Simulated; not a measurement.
In doubt: masses and optical values from hybrid runs of this build are listed as unsure, which bears on the screening that GW takes from such a start.

Rows from a G0W0 calculation on GaSe (GaSe-type monolayer) (G0W0 on HSE06, plane waves, PAW; 6×6×1 mesh, 503 empty bands, screening to 66 eV), in eV. Spin-orbit coupling is left out.

```csv
row,k,band,start,Σx,Σc at the solution,Vxc
A,"(0.000, 0.167, 0.000)",c1,-2.560,-10.177,-3.164,-14.034
B,Γ,v1,-6.435,-15.675,1.216,-14.022
C,"(0.000, 0.167, 0.000)",c2,-2.259,-7.219,-3.383,-11.078
D,Γ,c2,-2.671,-8.506,-3.358,-12.457
E,"(0.000, 0.167, 0.000)",v1,-6.373,-15.992,1.229,-14.345
F,Γ,c1,-3.672,-9.739,-2.978,-13.358
```

Give the quasiparticle energies and the shift of each level.

The quasiparticle equation reads E = start + Σx + Σc(E) − Vxc.

```csv
row,E (eV),shift (eV)
A,-1.867,+0.693
B,-6.872,−0.437
C,-1.782,+0.476
D,-2.078,+0.593
E,-6.791,−0.418
F,-3.031,+0.641
```

The gap over the computed points goes from 2.70 eV to 3.76 eV.

Limits: not at the basis limit; coarse mesh for a sheet; no spin-orbit coupling.

Measured cost of this study's runs, whether or not they are used above (GaSe, 4 atoms), all on 1 × NVIDIA H100 80GB HBM3 (shared by up to 6 runs) with 3 threads of AMD EPYC 7R13 (Zen 3), shared host:

| run | level | k-mesh | cutoff | empty bands | screening cutoff | frequencies | runs | wall time |
| --- | --- | --- | --- | --- | --- | --- | --- | --- |
| cell relaxation | PBE | 6×6×1 | 420 eV | – | – | – | 1 | 12 s |
| SCF and bands | PBE | 6×6×1 | 420 eV | – | – | – | 1 | 7.6 s |
| G0W0 | PBE | 3×3×1 to 9×9×1 | 420 eV | 178 to 1991 | 33 eV to 165 eV | contour deformation; plasmon pole | 8 | 15 s to 3.2 min each |
| SCF and bands | HSE06 | 6×6×1 | 420 eV | – | – | – | 1 | 32 s |
| SCF and bands | PBE, spin-orbit | 9×9×1 | 420 eV | – | – | – | 1 | 14 s |
| SCF and bands | r2SCAN | 9×9×1 | 500 eV | – | – | – | 1 | 12 s |
| G0W0 | HSE06 | 6×6×1 | 420 eV | 503 | 66 eV | contour deformation | 1 | 97 s |
| G0W0 (altered settings) | PBE | 6×6×1 | 420 eV | 196 to 436 | 10 eV to 66 eV | contour deformation | 2 | 20 to 35 s each |
| SCF and optical response | PBE | 18×18×1 | 420 eV | – | – | – | 1 | 62 s |
| SCF and bands | PBE0 | 6×6×1 | 420 eV | – | – | – | 1 | 33 s |

[Paths, hosts, dates, memory and timing lines, banners, echoed tables and standing remarks are left out of the program output.]

[Logs are printed without paths, hosts, clocks, repeated set-up lines and the standing remarks that a program may print on its own settings, such as how far it seeks lower states.]

[Runs of the session that timed out or met a known fault of the program may be left out.]

[Cells called generated may have been cut or substituted from an entry of the Crystallography Open Database or the Materials Project.]

[Hosts, paths, dates, database ids (printed as entryN), source tags and the programs' standing remarks are cut or masked in the printed files.]
